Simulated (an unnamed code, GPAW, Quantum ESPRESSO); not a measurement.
# Al2O3: valence-band photoemission, part 2 of 7

What would valence photoemission of Al2O3 look like, and what sets its shape?

unnamed code, Quantum ESPRESSO 7.5 and GPAW 26.7.0; DFT, PBE, plane-wave PAW, default files, scalar-relativistic (the session's first sound run).

So far: Set-up; Self-consistent run, DOS and bands.

### 2. Self-consistent run, DOS and bands (continued)

Sums over each group's atoms; left-over states aren't shared out by site. Site centres, by row:

```
group  element  shell  occupied states  centre of occupied part (eV)  centre up to the window's top (eV)
  Al1       Al     3s             1.92                        -8.973                               6.183
  Al1       Al     3p            4.907                        -9.889                               5.742
   O5        O     2s            9.674                        -16.13                              -11.45
   O5        O     2p            31.12                        -2.634                              -1.251
```

Window up to 15.1 eV. Shell moments, by row:

```
element  shell  occupied states an atom  centre of occupied part (eV)  rms width of occupied part (eV)  centre up to the window's top (eV)  rms width up to the window's top (eV)
     Al     3s                     0.48                        -8.973                             6.21                               6.183                                  9.688
     Al     3p                    1.227                        -9.889                            6.912                               5.742                                  11.03
      O     2s                    1.612                        -16.13                            3.286                              -11.45                                  10.56
      O     2p                    5.187                        -2.634                            1.962                              -1.251                                  4.742
```

Recipe: projected DOS times atomic cross section and asymmetry factor (linear light, 0° from the polarisation), occupied states only, Fermi edge at 300 K, a Lorentzian width of 0.05 eV growing by 0.05 eV per eV of binding energy, and a resolution of 0.35 eV. Curves are cut 10 eV under the photon energy, above any shell that the free atom's threshold puts out of reach, or at the lower edge of the window: 11.2 eV at 21.2 eV, 20.7 eV at 60 eV, 20.7 eV at 1486.7 eV, 20.7 eV at 2984.3 eV and 20.7 eV at 5414.7 eV. Matrix elements of the solid and inelastic losses aren't modelled, nor non-dipole terms, which matter above 3 keV.

Share of each shell in the spectrum's area (%), by photon energy:

```
shell  21.2 eV  60 eV  1486.7 eV  2984.3 eV  5414.7 eV
Al 3s      0.4    0.8        6.2        7.9        9.4
 O 2s      0.0   14.3       83.5       87.2       88.2
 O 2p     99.5   83.8        9.2        4.2        2.1
```

Cross sections used, in Mb an electron:

```
shell  21.2 eV  60 eV  1486.7 eV  2984.3 eV  5414.7 eV
Al 3s     0.15   0.11     3.5e-4     6.3e-5     1.3e-5
 O 2s        -   0.41     9.4e-4     1.4e-4     2.4e-5
 O 2p      2.7   0.89     6.3e-5     4.7e-6     4.6e-7
```

At this lattice the functional leaves a pressure of 7.3 GPa, which widens the bands against the functional's own equilibrium.

### 3. Quantum ESPRESSO: self-consistent run

This step: DFT, PBE, plane waves, ultrasoft GBRV pseudopotentials, scalar-relativistic (Quantum ESPRESSO 7.5).

The main run's cell is run in Quantum ESPRESSO, with other potentials, to see which digits hang on the program.

Input file scf.in:

```
&control
  calculation = 'scf'
  prefix = 'pes'
  outdir = './tmp'
  pseudo_dir = './pp'
  tprnfor = .true.
  tstress = .true.
/
&system
  ibrav = 0
  nat = 10
  ntyp = 2
  ecutwfc = 40.0
  ecutrho = 200.0
  occupations = 'smearing'
  nbnd = 48
  smearing = 'fd'
  degauss = 0.00147
/
&electrons
  conv_thr = 1e-08
  mixing_beta = 0.5
  electron_maxstep = 120
/
ATOMIC_SPECIES
Al 26.9815 al_pbe_v1.uspp.F.UPF
O 15.9990 o_pbe_v1.2.uspp.F.UPF
CELL_PARAMETERS angstrom
 2.380250000 1.374237978 4.331866667
 -2.380250000 1.374237978 4.331866667
 0.000000000 -2.748475957 4.331866667
ATOMIC_POSITIONS crystal
Al 0.852160000 0.852160000 0.852160000
Al 0.647840000 0.647840000 0.647840000
Al 0.147840000 0.147840000 0.147840000
Al 0.352160000 0.352160000 0.352160000
O 0.056680000 0.750000000 0.443320000
O 0.750000000 0.443320000 0.056680000
O 0.443320000 0.056680000 0.750000000
O 0.943320000 0.250000000 0.556680000
O 0.250000000 0.556680000 0.943320000
O 0.556680000 0.943320000 0.250000000
K_POINTS automatic
6 6 6 0 0 0
```

Started as:

```sh
> OMP_NUM_THREADS=1 mpirun -n 2 pw.x -nk 2 -in scf.in > scf.out
```

Numbers of over 12 decimals in the logs are rounded to 6 here.

The log of the run:

```text
Program PWSCF v.7.5 starts

     This program is part of the open-source Quantum ESPRESSO suite
     for quantum simulation of materials; please cite
         "P. Giannozzi et al., J. Phys.:Condens. Matter 21 395502 (2009);
         "P. Giannozzi et al., J. Phys.:Condens. Matter 29 465901 (2017);
         "P. Giannozzi et al., J. Chem. Phys. 152 154105 (2020);
          URL
     in publications or presentations arising from this work. More details at

     Parallel version (MPI & OpenMP), running on       2 processor cores
     Number of MPI processes:                 2
     Threads/MPI process:                     1

     MPI processes distributed on     1 nodes
     17079 MiB available memory on the printing compute node when the environment starts

     Current dimensions of program PWSCF are:
     Max number of different atomic species (ntypx) = 10
     Max number of k-points (npk) =  40000
     Max angular momentum in pseudopotentials (lmaxx) =  4
     Message from routine setup:
     using ibrav=0 with symmetry is DISCOURAGED, use correct ibrav instead

     K-points division:     npool     =       2
     Subspace diagonalization in iterative solution of the eigenvalue problem:
     a serial algorithm will be used

     G-vector sticks info
     --------------------
     sticks:   dense  smooth     PW     G-vecs:    dense   smooth      PW
     Sum        1223     985    297                27349    19557    3307

     Using Slab Decomposition

     bravais-lattice index     =            0
     lattice parameter (alat)  =       9.6947  a.u.
     unit-cell volume          =     573.7299 (a.u.)^3
     number of atoms/cell      =           10
     number of atomic types    =            2
     number of electrons       =        48.00
     number of Kohn-Sham states=           48
     kinetic-energy cutoff     =      40.0000  Ry
     charge density cutoff     =     200.0000  Ry
     scf convergence threshold =      1.0E-08
     mixing beta               =       0.5000
     number of iterations used =            8  plain     mixing
     Exchange-correlation= SLA  PW   PBE  PBE
                           (   1   4   3   4   0   0   0)

     celldm(1)=   9.694717  celldm(2)=   0.000000  celldm(3)=   0.000000
     celldm(4)=   0.000000  celldm(5)=   0.000000  celldm(6)=   0.000000

     crystal axes: (cart. coord. in units of alat)
               a(1) = (   0.463966   0.267871   0.844382 )
               a(2) = (  -0.463966   0.267871   0.844382 )
               a(3) = (   0.000000  -0.535742   0.844382 )

     reciprocal axes: (cart. coord. in units 2 pi/alat)
               b(1) = (  1.077665  0.622190  0.394766 )
               b(2) = ( -1.077665  0.622190  0.394766 )
               b(3) = (  0.000000 -1.244380  0.394766 )

     PseudoPot. # 1 for Al read from file:
     ./pp/al_pbe_v1.uspp.F.UPF
     Pseudo is Ultrasoft + core correction, Zval =  3.0
     Generated by new atomic code, or converted to UPF format
     Using radial grid of  893 points,  3 beta functions with:
                l(1) =   0
                l(2) =   1
                l(3) =   2
     Q(r) pseudized with  8 coefficients,  rinner =    0.900   0.900   0.900
                                                       0.900   0.900

     PseudoPot. # 2 for O  read from file:
     ./pp/o_pbe_v1.2.uspp.F.UPF
     Pseudo is Ultrasoft + core correction, Zval =  6.0
     Generated by new atomic code, or converted to UPF format
     Using radial grid of  737 points,  5 beta functions with:
                l(1) =   0
                l(2) =   0
                l(3) =   1
                l(4) =   1
                l(5) =   2
     Q(r) pseudized with  8 coefficients,  rinner =    0.900   0.900   0.900
                                                       0.900   0.900

     atomic species   valence    mass     pseudopotential
     Al                3.00    26.98150     Al( 1.00)
     O                 6.00    15.99900     O ( 1.00)

     12 Sym. Ops., with inversion, found ( 6 have fractional translation)

   Cartesian axes

     site n.     atom                  positions (alat units)
         1        Al     tau(   1) = (   0.0000000  -0.0000000   2.1586450  )
         2        Al     tau(   2) = (  -0.0000000  -0.0000000   1.6410728  )
         3        Al     tau(   3) = (  -0.0000000  -0.0000000   0.3745002  )
         4        Al     tau(   4) = (   0.0000000  -0.0000000   0.8920724  )
         5        O      tau(   5) = (  -0.3216770  -0.0214190   1.0554772  )
         6        O      tau(   6) = (   0.1422891   0.2892900   1.0554772  )
         7        O      tau(   7) = (   0.1793879  -0.2678710   1.0554772  )
         8        O      tau(   8) = (   0.3216770   0.0214190   1.4776680  )
         9        O      tau(   9) = (  -0.1422891  -0.2892900   1.4776680  )
        10        O      tau(  10) = (  -0.1793879   0.2678710   1.4776680  )

     number of k points=    32  Fermi-Dirac smearing, width (Ry)=  0.0015
                       cart. coord. in units 2pi/alat
        k(    1) = (   0.0000000   0.0000000   0.0000000), wk =   0.0092593
        k(    2) = (   0.0000000  -0.2073967   0.0657944), wk =   0.0555556
        k(    3) = (   0.0000000  -0.4147934   0.1315887), wk =   0.0555556
        k(    4) = (   0.0000000   0.6221900  -0.1973831), wk =   0.0277778
        k(    5) = (  -0.1796108  -0.1036983   0.1315887), wk =   0.0555556
        k(    6) = (  -0.1796108  -0.3110950   0.1973831), wk =   0.1111111
        k(    7) = (  -0.1796108   0.7258884  -0.1315887), wk =   0.1111111
        k(    8) = (  -0.1796108   0.5184917  -0.0657944), wk =   0.1111111
        k(    9) = (  -0.1796108   0.3110950   0.0000000), wk =   0.0555556
        k(   10) = (  -0.3592216  -0.2073967   0.2631774), wk =   0.0555556
        k(   11) = (  -0.3592216   0.8295867  -0.0657944), wk =   0.1111111
        k(   12) = (  -0.3592216   0.6221900   0.0000000), wk =   0.0555556
        k(   13) = (   0.5388324   0.3110950  -0.3947662), wk =   0.0277778
        k(   14) = (   0.0000000  -0.0000000   0.1973831), wk =   0.0185185
        k(   15) = (   0.0000000  -0.2073967   0.2631774), wk =   0.0555556
        k(   16) = (   0.0000000   0.8295867  -0.0657944), wk =   0.0555556
[...]
k(   25) = (   0.7184432  -0.0000000  -0.1973831), wk =   0.0555556
        k(   26) = (   0.5388324   0.3110950  -0.1973831), wk =   0.0555556
        k(   27) = (   0.0000000  -0.0000000   0.3947662), wk =   0.0185185
        k(   28) = (   0.0000000   1.0369834   0.0657944), wk =   0.0555556
[...]
Davidson diagonalization with overlap
     ethr =  1.54E-06,  avg # of iterations =  5.2

     total energy              =    -221.93067422 Ry
     estimated scf accuracy    <       0.00005240 Ry

     iteration #  6     ecut=    40.00 Ry     beta= 0.50
     Davidson diagonalization with overlap
     ethr =  1.09E-07,  avg # of iterations =  1.0

     total energy              =    -221.93068293 Ry
     estimated scf accuracy    <       0.00000038 Ry

     iteration #  7     ecut=    40.00 Ry     beta= 0.50
     Davidson diagonalization with overlap
     ethr =  7.96E-10,  avg # of iterations =  2.0

     total energy              =    -221.93068316 Ry
     estimated scf accuracy    <       0.00000015 Ry

     iteration #  8     ecut=    40.00 Ry     beta= 0.50
     Davidson diagonalization with overlap
     ethr =  3.03E-10,  avg # of iterations =  1.2

     End of self-consistent calculation

          k = 0.0000 0.0000 0.0000 (  2447 PWs)   bands (ev):

   -11.5335  -9.1811  -8.8911  -8.8911  -8.5430  -8.5430   0.7869   1.7867
     2.1379   2.1379   3.2706   3.3899   3.3899   4.3770   4.7289   6.3017
     6.3017   6.4475   6.4475   7.2264   7.2264   7.6679   7.6679   7.7119
    13.9335  16.8474  18.3363  19.2265  19.2265  19.3826  20.0767  20.0767
    20.1222  21.1334  22.3129  22.3129  22.4597  22.4597  22.5440  23.4960
    23.5877  25.9079  25.9079  26.4103  26.4103  27.5073  27.5822  27.8460

          k = 0.0000-0.2074 0.0658 (  2445 PWs)   bands (ev):

   -11.3894  -9.2511  -8.9766  -8.9185  -8.6158  -8.5548   0.9400   1.5345
     1.9576   2.7201   2.7708   3.3289   4.2681   4.9311   5.0117   5.8134
     6.1941   6.3380   6.5144   6.8428   7.0330   7.3743   7.6321   7.6656
    14.5597  17.3525  17.9425  18.9014  18.9390  19.1759  20.2086  20.3086
    20.6129  20.6227  22.0513  22.1894  22.2191  22.4444  22.6609  23.2359
    23.4728  25.3772  25.9449  26.2061  26.4439  26.5348  26.8359  27.8189

          k = 0.0000-0.4148 0.1316 (  2439 PWs)   bands (ev):

   -10.9788  -9.7166  -8.9441  -8.9175  -8.7689  -8.6252   1.1223   1.5636
     1.8191   2.6211   3.4053   3.8953   4.6622   5.3116   5.4162   5.5440
     5.8702   5.9733   6.2739   6.3552   6.8752   7.1700   7.4882   7.5350
    15.8664  17.4624  17.8339  18.2113  18.6252  19.1303  19.9709  20.1147
[...]
k = 0.0000 0.6222-0.1974 (  2444 PWs)   bands (ev):

[...]
k =-0.1796-0.1037 0.1316 (  2447 PWs)   bands (ev):

[...]
k =-0.1796-0.3111 0.1974 (  2451 PWs)   bands (ev):

[...]
k =-0.1796 0.7259-0.1316 (  2459 PWs)   bands (ev):

[...]
k =-0.1796 0.5185-0.0658 (  2455 PWs)   bands (ev):

[...]
k =-0.1796 0.3111 0.0000 (  2455 PWs)   bands (ev):

[...]
k =-0.3592-0.2074 0.2632 (  2454 PWs)   bands (ev):

[...]
k =-0.3592 0.8296-0.0658 (  2466 PWs)   bands (ev):

[...]
k =-0.3592 0.6222 0.0000 (  2463 PWs)   bands (ev):

[...]
k = 0.5388 0.3111-0.3948 (  2448 PWs)   bands (ev):

[...]
k = 0.0000-0.0000 0.1974 (  2456 PWs)   bands (ev):

[...]
k = 0.0000-0.2074 0.2632 (  2436 PWs)   bands (ev):

[...]
k = 0.0000 0.8296-0.0658 (  2442 PWs)   bands (ev):

[...]
k = 0.0000 0.6222 0.0000 (  2451 PWs)   bands (ev):

[...]
k = 0.0000 0.4148 0.0658 (  2446 PWs)   bands (ev):

[...]
k =-0.1796-0.1037 0.3290 (  2441 PWs)   bands (ev):

[...]
k =-0.1796 0.9333 0.0000 (  2450 PWs)   bands (ev):

[...]
k =-0.1796 0.7259 0.0658 (  2447 PWs)   bands (ev):

[...]
k =-0.1796 0.5185 0.1316 (  2461 PWs)   bands (ev):

[...]
k = 0.7184 0.4148-0.3290 (  2450 PWs)   bands (ev):

[...]
k = 0.7184 0.2074-0.2632 (  2445 PWs)   bands (ev):

[...]
k = 0.7184-0.0000-0.1974 (  2464 PWs)   bands (ev):

[...]
k = 0.5388 0.3111-0.1974 (  2452 PWs)   bands (ev):

[...]
k = 0.0000-0.0000 0.3948 (  2440 PWs)   bands (ev):

[...]
k = 0.0000 1.0370 0.0658 (  2451 PWs)   bands (ev):

[...]
k = 0.0000 0.8296 0.1316 (  2451 PWs)   bands (ev):

[...]
k = 0.8981 0.5185-0.2632 (  2448 PWs)   bands (ev):

[...]
k = 0.8981 0.3111-0.1974 (  2450 PWs)   bands (ev):

[...]
21.0505  21.0505  21.7377  21.7377  22.5046  22.5046  22.6487  22.6487
    23.5855  23.5855  24.0613  24.0613  25.5560  25.5560  28.3835  28.3835

          k = 0.0000 0.0000-0.5921 (  2434 PWs)   bands (ev):

   -10.5294 -10.5294  -8.7387  -8.7387  -8.7387  -8.7387   2.0957   2.0957
     3.2637   3.2637   3.2637   3.2637   3.6273   3.6273   5.4391   5.4391
     5.7280   5.7280   5.7280   5.7280   7.3395   7.3395   7.3395   7.3395
    16.3800  16.3800  18.7210  18.7210  20.0934  20.0934  20.4340  20.4340
    20.4340  20.4340  22.1490  22.1490  22.1490  22.1490  22.6869  22.6869
    23.7998  23.7998  25.0500  25.0500  25.0500  25.0500  28.9853  28.9853

     the Fermi energy is     8.7414 ev

!    total energy              =    -221.93068319 Ry
     estimated scf accuracy    <          2.4E-09 Ry
     smearing contrib. (-TS)   =       0.00000000 Ry
     internal energy E=F+TS    =    -221.93068319 Ry

     The total energy is F=E-TS. E is the sum of the following terms:
     one-electron contribution =     -37.37983691 Ry
     hartree contribution      =      54.25574462 Ry
     xc contribution           =     -62.57664460 Ry
     ewald contribution        =    -176.22994631 Ry

     convergence has been achieved in   8 iterations

     Forces acting on atoms (cartesian axes, Ry/au):

     atom    1 type  1   force =    -0.00000000    0.00000000   -0.00082251
     atom    2 type  1   force =    -0.00000000    0.00000000    0.00082251
     atom    3 type  1   force =    -0.00000000   -0.00000000    0.00082251
     atom    4 type  1   force =     0.00000000   -0.00000000   -0.00082251
     atom    5 type  2   force =    -0.00042071   -0.00072870   -0.00000000
     atom    6 type  2   force =    -0.00042071    0.00072870    0.00000000
     atom    7 type  2   force =     0.00084143    0.00000000    0.00000000
     atom    8 type  2   force =     0.00042071    0.00072870    0.00000000
     atom    9 type  2   force =     0.00042071   -0.00072870   -0.00000000
     atom   10 type  2   force =    -0.00084143    0.00000000    0.00000000

     Total force =     0.002637     Total SCF correction =     0.000015

     Computing stress (Cartesian axis) and pressure

          total   stress  (Ry/bohr**3)                   (kbar)     P=       86.24
   0.00060230   0.00000000   0.00000000           88.60        0.00        0.00
   0.00000000   0.00060230   0.00000000            0.00       88.60        0.00
  -0.00000000   0.00000000   0.00055421           -0.00        0.00       81.53

     XML data file, charge density, pseudopotentials, collected wavefunctions

     Called by init_run:

     Called by electrons:

     Called by c_bands:

     Called by *egterg:

     Called by h_psi:

     General routines

     Parallel routines

=------------------------------------------------------------------------------=
   JOB DONE.
=------------------------------------------------------------------------------=
```

Numbers from this step:

* free energy: -3019.5208 eV
* Fermi energy: 8.741 eV
* pressure: 8.624 GPa
* gap on the k-mesh: 6.222 eV

At this level the gap is 6.22 eV on the k-mesh of the self-consistent run, which can miss the band edges.

(Part 2 of 7 ends here.)

[Logs are printed without paths, hosts, clocks, repeated set-up lines and the standing remarks that a program may print on its own settings, such as how far it seeks lower states.]

[Hosts, paths, dates, database ids (printed as entryN), source tags and the programs' standing remarks are cut or masked in the printed files.]

[Maps of the electrostatic potential energy from the unnamed code leave out the sawtooth potential of an applied field or a dipole correction, so their vacuum need not be flat; work functions include it.]

[Peak lists hold at most the 14 tallest peaks of each spectrum; further lines can be left out.]
